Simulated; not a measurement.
**bond stretched by 0.8 Å, between Pt atomic chains under bias**

Is the junction ohmic, and where does the voltage drop?

Program: an electronic-structure code. Level of theory: DFT PBE, plane waves, PAW; current against voltage, self-consistent under bias. Results are calculated unless marked as measured.

## Step 1: Starting point

The cell holds 34 atoms: 34 Pt. Its edges and angles: a = 6.000 Å, b = 6.000 Å, c = 93.340 Å, α = 90.0°, β = 90.0°, γ = 90.0°. Electrodes: Pt atomic chain; the apex atoms were set 3.180 Å apart. Regions: lower lead, 17 atoms (17 Pt); upper lead, 17 atoms (17 Pt). Vacuum lies along a, b and c.

## Step 2: Current against voltage

Vacuum beyond both ends lets the two leads hold different Fermi levels, and the density is solved anew at each bias. Each lead has 17 atoms, since a wire screens slowly.

input.yaml reads:

```yaml
crystal:
  lattice:
    - [6.0, 0.0, 0.0]
    - [0.0, 6.0, 0.0]
    - [0.0, 0.0, 93.34]
  atoms:
    - { symbol: Pt, position: [0.5, 0.5, 0.0], spin: 0.6 }
    - { symbol: Pt, position: [0.5, 0.5, 0.025498179], spin: 0.6 }
    - { symbol: Pt, position: [0.5, 0.5, 0.050996357], spin: 0.6 }
    - { symbol: Pt, position: [0.5, 0.5, 0.076494536], spin: 0.6 }
    - { symbol: Pt, position: [0.5, 0.5, 0.101992715], spin: 0.6 }
    - { symbol: Pt, position: [0.5, 0.5, 0.127490894], spin: 0.6 }
    - { symbol: Pt, position: [0.5, 0.5, 0.152989072], spin: 0.6 }
    - { symbol: Pt, position: [0.5, 0.5, 0.178487251], spin: 0.6 }
    - { symbol: Pt, position: [0.5, 0.5, 0.20398543], spin: 0.6 }
    - { symbol: Pt, position: [0.5, 0.5, 0.229483608], spin: 0.6 }
    - { symbol: Pt, position: [0.5, 0.5, 0.254981787], spin: 0.6 }
    - { symbol: Pt, position: [0.5, 0.5, 0.280479966], spin: 0.6 }
    - { symbol: Pt, position: [0.5, 0.5, 0.305978144], spin: 0.6 }
    - { symbol: Pt, position: [0.5, 0.5, 0.331476323], spin: 0.6 }
    - { symbol: Pt, position: [0.5, 0.5, 0.356974502], spin: 0.6 }
    - { symbol: Pt, position: [0.5, 0.5, 0.382472681], spin: 0.6 }
    - { symbol: Pt, position: [0.5, 0.5, 0.407970859], spin: 0.6 }
    - { symbol: Pt, position: [0.5, 0.5, 0.442039854], spin: 0.6 }
    - { symbol: Pt, position: [0.5, 0.5, 0.467538033], spin: 0.6 }
    - { symbol: Pt, position: [0.5, 0.5, 0.493036212], spin: 0.6 }
    - { symbol: Pt, position: [0.5, 0.5, 0.51853439], spin: 0.6 }
    - { symbol: Pt, position: [0.5, 0.5, 0.544032569], spin: 0.6 }
    - { symbol: Pt, position: [0.5, 0.5, 0.569530748], spin: 0.6 }
    - { symbol: Pt, position: [0.5, 0.5, 0.595028927], spin: 0.6 }
    - { symbol: Pt, position: [0.5, 0.5, 0.620527105], spin: 0.6 }
    - { symbol: Pt, position: [0.5, 0.5, 0.646025284], spin: 0.6 }
    - { symbol: Pt, position: [0.5, 0.5, 0.671523463], spin: 0.6 }
    - { symbol: Pt, position: [0.5, 0.5, 0.697021641], spin: 0.6 }
    - { symbol: Pt, position: [0.5, 0.5, 0.72251982], spin: 0.6 }
    - { symbol: Pt, position: [0.5, 0.5, 0.748017999], spin: 0.6 }
    - { symbol: Pt, position: [0.5, 0.5, 0.773516177], spin: 0.6 }
    - { symbol: Pt, position: [0.5, 0.5, 0.799014356], spin: 0.6 }
    - { symbol: Pt, position: [0.5, 0.5, 0.824512535], spin: 0.6 }
    - { symbol: Pt, position: [0.5, 0.5, 0.850010714], spin: 0.6 }
magnetization:
  spin_polarized: true
kpoints:
  mp_grid: { grid: [1, 1, 1] }
scf:
  occupations: { method: fermi_dirac, width: 0.1 }
hamiltonian:
  xc: pbe
output:
  current_voltage:
    leads: [[10, 11], [22, 23]]
    bias: [0.3, 0.6, 1.0, 1.5]
    electrode_ends: [16, 17]
    kmesh: [1, 1]
  write_potential: true
  write_density: true
  volumetric_format: npy
basis:
  ecutwfc: "340 eV"
```

Launch:

```sh
dft run input.yaml --threads 8 --pin off --max-ram 16384MiB --backend cpu --events-out ev --progress --plain --runs-dir out
```

Numbers of over 12 decimals in the logs are rounded to 6 here.

Log:

```text
Warning: basis.ecutwfc = 340 eV is below the records' recommended 420 eV, and the density's cutoff is lower with it unless basis.ecutrho_ratio is high enough to keep the records' density cutoff: compare with a run at a higher cutoff
Engine: dft, aarch64-unknown-linux-gnu
Pseudopotentials: kind: paw
Pseudopotential: Pt, paw, valence charge 18, recommended cutoff 420 eV (normal), Pt.paw
Functional definition: PBE
  parameter kappa = 0.804
  parameter beta = 0.066725
  exchange = pbe_x(kappa = kappa, mu = beta*pi^2/3)
  correlation = pbe_c(beta = beta)
Crystal: 34 atoms, lattice volume = 3360.240 Å³
Basis set: ecut = 340 eV, 47589 PW (Γ)
Bands: 380, of which v1, the nominal top of the filled ones, is band 306 counted from 1 (305 counted from 0)
Symmetry: 16 space group operations
Space group: P4/mmm (ITA 123), of the structure as read, at distance tolerance 1.5e-4 Å
Magnetic group: BNS 123.339 (UNI 999), of the structure as read, at distance tolerance 1.5e-4 Å
k-points: 1
Non-local potential: Pt, projectors of the file, l = 0: 3, l = 1: 2, l = 2: 2, l = 3: 1
PAW form: soft (Blöchl's): semilocal exchange-correlation on the pseudo side does not see the compensation charge
PAW one-centre angular grid: Pt, 590 points (default); XC on 64 Gauss nodes
Initial density: superposition of atomic densities (neutral atoms: chi_scale 0, normalization atom)
Starting moments: Σ|m| = 20.4 μB on 34 of 34 sites
Initial wavefunctions: pseudopotential atomic-orbital guess
Functional: x = pbe(κ = 0.804, μ = 0.219515), c = pbe(β = 0.066725)
SCF iter   1: F=—  HF=-425690.236525 eV  |F-HF|=—  |Δ(HF+E_count)|=         —  Δρ=2.10e-2 (↑2.10e-2 ↓1.41e-2)  dr2=2.72e1  dr2_m=1.94e0  M=6.743 μB ∫|m|=6.859 μB  β_m=0.30  ethr=3.10e-3  ⟨swp⟩=6.5  Hψ=2917  notcnv=0  defer=5
Mixer restart at iter 1: flushing history
preconditioner: auto → none  [metal: Δε(μ)=0.067 eV  Ē_g=5.232 eV  σ=0.100 eV  W_gap=0.17  n_scr=444 (ndim 8)  ℏωp=11.8 eV  f_vac=0.635  D(μ)=72.21/eV (n_scr^D=410)  sad-step TF]
SCF iter   2: F=—  HF=-425692.087554 eV  |F-HF|=—  |Δ(HF+E_count)|=    1.85e0  Δρ=1.43e-2 (↑1.43e-2 ↓1.00e-2)  dr2=1.18e1  dr2_m=1.17e0  M=5.723 μB ∫|m|=5.844 μB  β_m=0.57  ethr=3.10e-3  ⟨swp⟩=2.0  Hψ=889  notcnv=0  defer=48
SCF iter   3: F=—  HF=-425757.294323 eV  |F-HF|=—  |Δ(HF+E_count)|=    6.52e1  Δρ=2.72e-2 (↑2.04e-2 ↓2.72e-2)  dr2=2.19e4  dr2_m=7.72e-1  M=7.373 μB ∫|m|=7.465 μB  β_m=0.29  ethr=1.93e-3  ⟨swp⟩=4.5  Hψ=2362  notcnv=0  defer=79  recentre
SCF iter   4: F=—  HF=-425711.613660 eV  |F-HF|=—  |Δ(HF+E_count)|=    4.57e1  Δρ=1.75e-2 (↑1.33e-2 ↓1.75e-2)  dr2=5.99e3  dr2_m=4.24e-1  M=4.793 μB ∫|m|=5.049 μB  β_m=0.15  ethr=1.93e-3  ⟨swp⟩=7.0  Hψ=1258  notcnv=0  defer=42
SCF iter   5: F=—  HF=-425697.749445 eV  |F-HF|=—  |Δ(HF+E_count)|=    1.39e1  Δρ=9.64e-3 (↑6.70e-3 ↓9.64e-3)  dr2=5.18e2  dr2_m=2.71e-1  M=5.051 μB ∫|m|=5.655 μB  β_m=0.09  ethr=1.93e-3  ⟨swp⟩=4.5  Hψ=947  notcnv=0  defer=70
SCF iter   6: F=—  HF=-425695.291356 eV  |F-HF|=—  |Δ(HF+E_count)|=    2.46e0  Δρ=4.94e-3 (↑4.05e-3 ↓4.94e-3)  dr2=3.36e1  dr2_m=1.94e-1  M=3.675 μB ∫|m|=4.092 μB  β_m=0.06  ethr=1.93e-3  ⟨swp⟩=3.0  Hψ=900  notcnv=0  defer=74
SCF iter   7: F=—  HF=-425694.917427 eV  |F-HF|=—  |Δ(HF+E_count)|=   3.74e-1  Δρ=3.20e-3 (↑2.96e-3 ↓3.20e-3)  dr2=9.79e0  dr2_m=1.20e-1  M=3.210 μB ∫|m|=3.720 μB  β_m=0.05  ethr=1.93e-3  ⟨swp⟩=2.0  Hψ=762  notcnv=0  defer=74
SCF iter   8: F=—  HF=-425694.933228 eV  |F-HF|=—  |Δ(HF+E_count)|=   1.58e-2  Δρ=2.00e-3 (↑1.77e-3 ↓2.00e-3)  dr2=3.28e0  dr2_m=5.98e-2  M=2.891 μB ∫|m|=3.585 μB  β_m=0.07  ethr=1.60e-3  ⟨swp⟩=1.0  Hψ=817  notcnv=0  defer=78
SCF iter   9: F=—  HF=-425694.903507 eV  |F-HF|=—  |Δ(HF+E_count)|=   2.97e-2  Δρ=1.49e-3 (↑1.14e-3 ↓1.49e-3)  dr2=6.24e-1  dr2_m=2.57e-2  M=2.700 μB ∫|m|=3.532 μB  β_m=0.08  ethr=5.36e-4  ⟨swp⟩=1.0  Hψ=817  notcnv=0  defer=80
[...]
iteration 39: the SCF's residuals had fallen too slowly under its mixing. It goes on by minimising its free energy, and can end on another state than longer mixing would; under `scf.algorithm: density_mixing` no SCF does so, but by `scf.convergence.dm_fallback`
[...]
SCF 1 converged in 53 iterations: F = -425694.917704 eV  dr2 = 2.87e-8
  greatest PAW one-centre occupation: 1.000 electrons in one spin orbital (limit 2), on the Pt atom at site 31 (counted from 0), in its partial waves of l = 0
iteration 53: the least curvature of the free energy that was read at this close is 0.009 (0.519 in the run's own bands): near zero (its residual is 0.038), and the free energy falls along no way that was tried (none was if the reading's last walks met no value under 0.05)
From beside the converged state, stage 1: an SCF sets out from a point there. Its free energy F lies at F - F(close) = +2.437e-2 eV
Symmetry: 1 space group operations
Initial density: handed on by an earlier stage of this run
Starting moments: Σ|m| = 20.4 μB on 34 of 34 sites; this step starts from the density that it was given
Initial wavefunctions: those handed on with the density
[...]
preconditioner: auto → none  [metal: Δε(μ)=0.010 eV  Ē_g=5.256 eV  σ=0.100 eV  W_gap=0.02  n_scr=444 (ndim 8)  ℏωp=11.8 eV  f_vac=0.635  D(μ)=63.03/eV (n_scr^D=366)]
[...]
Mixer restart at iter 26: flushing history
SCF iter  27: F=—  HF=-425694.917704 eV  |F-HF|=—  |Δ(HF+E_count)|=    0.00e0  Δρ=4.49e-8 (↑4.49e-8 ↓3.80e-8)  dr2=7.92e-9  dr2_m=4.73e-12  M=0.554 μB ∫|m|=0.913 μB  β_m=0.30  ethr=7.14e-12  ⟨swp⟩=1.0  Hψ=760  notcnv=0
SCF iter  28: F=—  HF=-425694.917704 eV  |F-HF|=—  |Δ(HF+E_count)|=   1.32e-7  Δρ=1.49e-6 (↑1.47e-6 ↓1.49e-6)  dr2=7.38e-5  dr2_m=2.10e-10  M=0.554 μB ∫|m|=0.913 μB  β_m=0.15  ethr=1.29e-12  ⟨swp⟩=2.0  Hψ=993  notcnv=0  recentre
SCF iter  29: F=—  HF=-425694.917704 eV  |F-HF|=—  |Δ(HF+E_count)|=   1.32e-7  Δρ=1.62e-7 (↑1.62e-7 ↓1.62e-7)  dr2=2.92e-7  dr2_m=3.47e-12  M=0.554 μB ∫|m|=0.913 μB  β_m=0.09  ethr=1.29e-12  ⟨swp⟩=2.0  Hψ=890  notcnv=0
SCF iter  30: F=—  HF=-425694.917704 eV  |F-HF|=—  |Δ(HF+E_count)|=   5.94e-9  Δρ=5.63e-7 (↑5.41e-7 ↓5.63e-7)  dr2=4.82e-6  dr2_m=3.09e-11  M=0.554 μB ∫|m|=0.913 μB  β_m=0.05  ethr=1.29e-12  ⟨swp⟩=1.0  Hψ=760  notcnv=0  recentre
SCF iter  31: F=—  HF=-425694.917704 eV  |F-HF|=—  |Δ(HF+E_count)|=   5.88e-9  Δρ=1.55e-7 (↑1.55e-7 ↓1.53e-7)  dr2=2.55e-7  dr2_m=2.14e-12  M=0.554 μB ∫|m|=0.913 μB  β_m=0.03  ethr=1.29e-12  ⟨swp⟩=1.0  Hψ=760  notcnv=0
SCF iter  32: F=—  HF=-425694.917704 eV  |F-HF|=—  |Δ(HF+E_count)|=   3.09e-9  Δρ=3.51e-7 (↑3.12e-7 ↓3.51e-7)  dr2=2.02e-6  dr2_m=4.19e-11  M=0.554 μB ∫|m|=0.913 μB  β_m=0.02  ethr=1.29e-12  ⟨swp⟩=1.5  Hψ=764  notcnv=0  recentre
SCF iter  33: F=—  HF=-425694.917704 eV  |F-HF|=—  |Δ(HF+E_count)|=   1.19e-8  Δρ=8.73e-7 (↑8.01e-7 ↓8.73e-7)  dr2=1.14e-5  dr2_m=1.40e-10  M=0.554 μB ∫|m|=0.913 μB  β_m=0.03  ethr=1.29e-12  ⟨swp⟩=2.5  Hψ=1224  notcnv=0
SCF iter  34: F=—  HF=-425694.917704 eV  |F-HF|=—  |Δ(HF+E_count)|=   1.55e-8  Δρ=1.28e-7 (↑1.12e-7 ↓1.28e-7)  dr2=2.24e-7  dr2_m=6.40e-12  M=0.554 μB ∫|m|=0.913 μB  β_m=0.05  ethr=1.29e-12  ⟨swp⟩=2.0  Hψ=1246  notcnv=0
SCF iter  35: F=-425694.917704 eV  HF=-425694.917704 eV  |F-HF|=1.25e-8  |Δ(HF+E_count)|=  5.82e-11  Δρ=5.51e-8 (↑4.61e-8 ↓5.51e-8)  dr2=1.23e-8  dr2_m=1.97e-12  M=0.554 μB ∫|m|=0.913 μB  ethr=1.29e-12  ⟨swp⟩=1.0  Hψ=1528  notcnv=0
SCF 2 converged in 35 iterations: F = -425694.917704 eV  dr2 = 1.23e-8
  greatest PAW one-centre occupation: 1.000 electrons in one spin orbital (limit 2), on the Pt atom at site 2 (counted from 0), in its partial waves of l = 0
bias +0 V, iteration  1: dr2 1.53e1 eV, mean Fermi level -1.6792 eV
bias +0 V, iteration  2: dr2 4.53e0 eV, mean Fermi level -1.6850 eV
bias +0 V, iteration  3: dr2 1.92e-1 eV, mean Fermi level -1.6915 eV
bias +0 V, iteration  4: dr2 1.67e-2 eV, mean Fermi level -1.6936 eV
bias +0 V, iteration  5: dr2 3.72e-2 eV, mean Fermi level -1.6866 eV
bias +0 V, iteration  6: dr2 1.71e-3 eV, mean Fermi level -1.6885 eV
bias +0 V, iteration  7: dr2 4.92e-3 eV, mean Fermi level -1.6893 eV
bias +0 V, iteration  8: dr2 2.42e-3 eV, mean Fermi level -1.6898 eV
bias +0 V, iteration  9: dr2 7.58e-4 eV, mean Fermi level -1.6904 eV
bias +0 V, iteration 10: dr2 3.19e-4 eV, mean Fermi level -1.6901 eV
bias +0 V, iteration 11: dr2 1.13e-4 eV, mean Fermi level -1.6898 eV
bias +0 V, iteration 12: dr2 2.15e-5 eV, mean Fermi level -1.6897 eV
bias +0 V, iteration 13: dr2 4.24e-6 eV, mean Fermi level -1.6896 eV
bias +0 V, iteration 14: dr2 2.48e-6 eV, mean Fermi level -1.6896 eV
bias +0 V, iteration 15: dr2 2.38e-6 eV, mean Fermi level -1.6896 eV
bias +0 V, iteration 16: dr2 2.50e-6 eV, mean Fermi level -1.6896 eV
bias +0 V, iteration 17: dr2 2.63e-6 eV, mean Fermi level -1.6896 eV
bias +0 V, iteration 18: dr2 2.62e-6 eV, mean Fermi level -1.6896 eV
bias +0 V, iteration 19: dr2 2.52e-6 eV, mean Fermi level -1.6896 eV
bias +0 V, iteration 20: dr2 1.71e-6 eV, mean Fermi level -1.6896 eV
bias +0 V, iteration 21: dr2 1.04e-6 eV, mean Fermi level -1.6896 eV
bias +0 V, iteration 22: dr2 1.07e-6 eV, mean Fermi level -1.6896 eV
bias +0 V, iteration 23: dr2 1.11e-6 eV, mean Fermi level -1.6896 eV
bias +0 V, iteration 24: dr2 4.42e-7 eV, mean Fermi level -1.6896 eV
bias +0 V, iteration 25: dr2 1.99e-7 eV, mean Fermi level -1.6896 eV
bias +0 V, iteration 26: dr2 3.96e-7 eV, mean Fermi level -1.6896 eV
bias +0 V, iteration 27: dr2 1.67e-7 eV, mean Fermi level -1.6896 eV
bias +0 V, iteration 28: dr2 1.41e-7 eV, mean Fermi level -1.6896 eV
bias +0 V, iteration 29: dr2 5.37e-8 eV, mean Fermi level -1.6896 eV
bias +0.3 V, iteration  1: dr2 2.67e2 eV, mean Fermi level -1.6875 eV
bias +0.3 V, iteration  2: dr2 1.21e1 eV, mean Fermi level -1.6895 eV
bias +0.3 V, iteration  3: dr2 3.95e-1 eV, mean Fermi level -1.6907 eV
bias +0.3 V, iteration  4: dr2 7.50e-2 eV, mean Fermi level -1.6897 eV
bias +0.3 V, iteration  5: dr2 1.18e-2 eV, mean Fermi level -1.6894 eV
bias +0.3 V, iteration  6: dr2 3.78e-3 eV, mean Fermi level -1.6893 eV
bias +0.3 V, iteration  7: dr2 1.21e-3 eV, mean Fermi level -1.6892 eV
bias +0.3 V, iteration  8: dr2 6.66e-4 eV, mean Fermi level -1.6891 eV
bias +0.3 V, iteration  9: dr2 1.02e-4 eV, mean Fermi level -1.6891 eV
bias +0.3 V, iteration 10: dr2 2.79e-5 eV, mean Fermi level -1.6891 eV
bias +0.3 V, iteration 11: dr2 8.03e-6 eV, mean Fermi level -1.6891 eV
[...]
bias +1.5 V, iteration 81: dr2 3.88e-7 eV, mean Fermi level -1.6671 eV
bias +1.5 V, iteration 82: dr2 5.84e-7 eV, mean Fermi level -1.6671 eV
bias +1.5 V, iteration 83: dr2 4.07e-7 eV, mean Fermi level -1.6671 eV
bias +1.5 V, iteration 84: dr2 4.86e-7 eV, mean Fermi level -1.6671 eV
bias +1.5 V, iteration 85: dr2 5.29e-7 eV, mean Fermi level -1.6671 eV
bias +1.5 V, iteration 86: dr2 6.13e-7 eV, mean Fermi level -1.6671 eV
bias +1.5 V, iteration 87: dr2 1.83e-7 eV, mean Fermi level -1.6671 eV
bias +1.5 V, iteration 88: dr2 4.28e-7 eV, mean Fermi level -1.6671 eV
bias +1.5 V, iteration 89: dr2 2.33e-7 eV, mean Fermi level -1.6671 eV
bias +1.5 V, iteration 90: dr2 1.51e-7 eV, mean Fermi level -1.6671 eV
bias +1.5 V, iteration 91: dr2 1.01e-7 eV, mean Fermi level -1.6671 eV
bias +1.5 V, iteration 92: dr2 2.68e-8 eV, mean Fermi level -1.6671 eV
transmission: 15 of 114 steps passed
transmission: 29 of 114 steps passed
[...]
transmission: 114 of 114 steps passed
WARN: The output density's exchange-correlation potential varies sharply where the density is thin. Do not read a vacuum level from v_tot or v_xc, or from such a field of the output density. On a cell that repeats whose density bears no net charge and no dipole along the vacuum's axis use v_es (v_loc + v_h of the components); under efield.dipole_correction with no amplitude use v_es + v_field, which holds any externa [...]
SCF converged after 53 iterations
Stability not told: the SCF's own minimisation came to no verdict on its close, and a probe of this close gave no reading; the lowest value that the minimisation read is 8.0e-2 (residual 1.6e-1): no lower mode is shown, and none is ruled out
Magnetization: 0.5537 μB (306.2769 up, 305.7231 down)
Absolute magnetization: 0.9138 μB (∫|ρ↑−ρ↓|, with the PAW one-centre terms)
Spin contamination: 0.0197 ħ² per cell (⟨S²⟩ above its minimum at these occupations)
Per-site moments (μB) at R_I (Å): [(0.105530, 0.981750), (0.077746, 0.981750), (0.013911, 0.981750), (-0.026700, 0.981750), (-0.017898, 0.981750), (0.011879, 0.981750), (0.017850, 0.981750), (0.00189, 0.981750), (-0.010715, 0.981750), (-0.00444709, 0.981750), (0.00700429, 0.981750), (0.00747689, 0.981750), (-0.000909729, 0.981750), (-0.00546094, 0.981750), (0.000754515, 0.981750), (0.011420, 0.981750), (0.015739, 0.9 [...]
Free energy (F): -425694.917704 eV
Harris-Foulkes:  -425694.917704 eV  (|F-HF|=2.85e-8)
Internal energy: -425692.763464 eV  (E = F + TS)
E sigma→0 (E₀):  -425693.840584 eV
Entropy (-TS):   -2.154240 eV (-63.360 meV/atom)
Fermi energy:    -1.713093 eV
--- Per-component energies (eV) ---
  E_band       = -18805.910364
  E_kinetic    = 21619.561698
  E_local      = -366243.111717  (includes V_loc(G=0)·N_el)
  E_nonlocal   = 6853.701183
  E_hartree    = 169494.811087
  E_xc         = -8790.004659
  E_vxc        = -10135.825349  (∫ρ·V_xc dr)
  E_paw        = -321472.345444  (= ΣΔE_a)
  E_vpaw       = -9889.958171  (= ΣTr[D̂ρ^β])
  E_aug_tail   = 0.019327  (compensation charges beyond the density's cutoff)
  E_ewald      = 72844.605061
  E_smearing   = -2.154240  (= −TS)
  E_closure    = -0.000000  (closes the sum)
  Σ components = -425694.917704   (vs F -425694.917704, Δ=0.00e0)
--- Band table (eV) ---
  k-point 0 ↑: bands = [... 302 lower, -1.8055, -1.7778, -1.7778, -1.7663, -1.6998, -1.6998, -1.6408, -1.6114, ... 70 higher]
  k-point 0 ↓: bands = [... 302 lower, -1.7848, -1.7524, -1.7524, -1.7444, -1.6732, -1.6732, -1.6281, -1.5987, ... 70 higher]
--- Current–voltage curve ---
  leads      : [10, 11] from 93.34 to 131.42 and [22, 23] from 134.60 to 172.68 Å, reservoirs outside 117.57 and 148.45
  electrodes : end at 131.42 and 134.60 Å
  density    : 416 bands, filled at a thermal energy of 2.585e-2 eV; current at 300 K
  bias (V)   current (A)   every other point   every other energy   edges, levels   drop (V)   electrons moved   misfit (meV)   iterations
        +0      0.0000e0                   -             0.0000e0        0.0000e0     +0.000            0.00e0           47.8   29
      +0.3     4.8877e-5                   -            4.8901e-5       1.7506e-8     +0.140           1.20e-2           49.0   21
      +0.6     8.1744e-5                   -            8.1732e-5      2.7655e-12     +0.331           2.77e-2           49.0   36
        +1     1.1452e-4                   -            1.1453e-4      2.2342e-12     +0.575           4.99e-2           45.7   31
      +1.5     1.3575e-4                   -            1.3581e-4      6.9937e-11     +0.967           8.30e-2           48.0   92
  At 0 V the conductance is 1.7856e-4 S, 4.9600e14 S/m².
```

Elapsed: 86 min, on 8 threads of Arm Neoverse V1, shared host; peak memory 8.7 GiB; 11 h of CPU time.

Numbers from this step:

- conductance at zero bias: 2.305 G₀
- current at the highest bias: 135.7 μA
- largest misfit of the leads: 48.97 meV

Cell area 36.000 Å^2. Table of current through one cell by bias:

| bias (V) | current (μA) | current ampere up (μA) | current ampere dn (μA) |
| --- | --- | --- | --- |
| 0.000 | 0 | 0 | 0 |
| 0.300 | 48.9 | 24.4 | 24.5 |
| 0.600 | 81.7 | 40.9 | 40.9 |
| 1.000 | 115 | 57.3 | 57.3 |
| 1.500 | 136 | 67.9 | 67.9 |

Bias 0 V. Table of transmission and channels at 0 V by energy, zero at the mean Fermi level:

```
energy (eV)  transmission, up  transmission, down  channels left up  channels left dn  channels right up  channels right dn
     -0.259              1.85                1.84                 4                 4                  4                  4
     -0.233              1.90                1.89                 4                 4                  4                  4
     -0.207              1.95                1.94                 4                 4                  4                  4
     -0.181              2.00                2.00                 4                 4                  4                  4
     -0.155              2.06                2.05                 4                 4                  4                  4
     -0.129              2.12                2.11                 4                 4                  4                  4
     -0.103              2.17                2.16                 4                 4                  4                  4
     -0.078              2.23                2.22                 4                 4                  4                  4
     -0.052              2.27                2.27                 4                 4                  4                  4
     -0.026              2.31                2.31                 4                 4                  4                  4
      0.000              2.33                2.33                 4                 4                  4                  4
      0.026              2.34                2.34                 4                 4                  4                  4
      0.052              2.32                2.33                 4                 4                  4                  4
      0.078              2.27                2.29                 4                 4                  4                  4
      0.103              2.21                2.23                 4                 4                  4                  4
      0.129              2.14                2.16                 4                 4                  4                  4
      0.155              2.07                2.09                 4                 4                  4                  4
      0.181              2.00                2.02                 4                 4                  4                  4
      0.207              1.94                1.96                 4                 4                  4                  4
      0.233              1.89                1.90                 4                 4                  4                  4
      0.259              1.84                1.86                 4                 4                  4                  4
```

[end of part 1 of 2]

[Logs are printed without paths, hosts, clocks, repeated set-up lines and the standing remarks that a program may print on its own settings, such as how far it seeks lower states.]

[Hosts, paths, dates, database ids (printed as entryN), source tags and the programs' standing remarks are cut or masked in the printed files.]
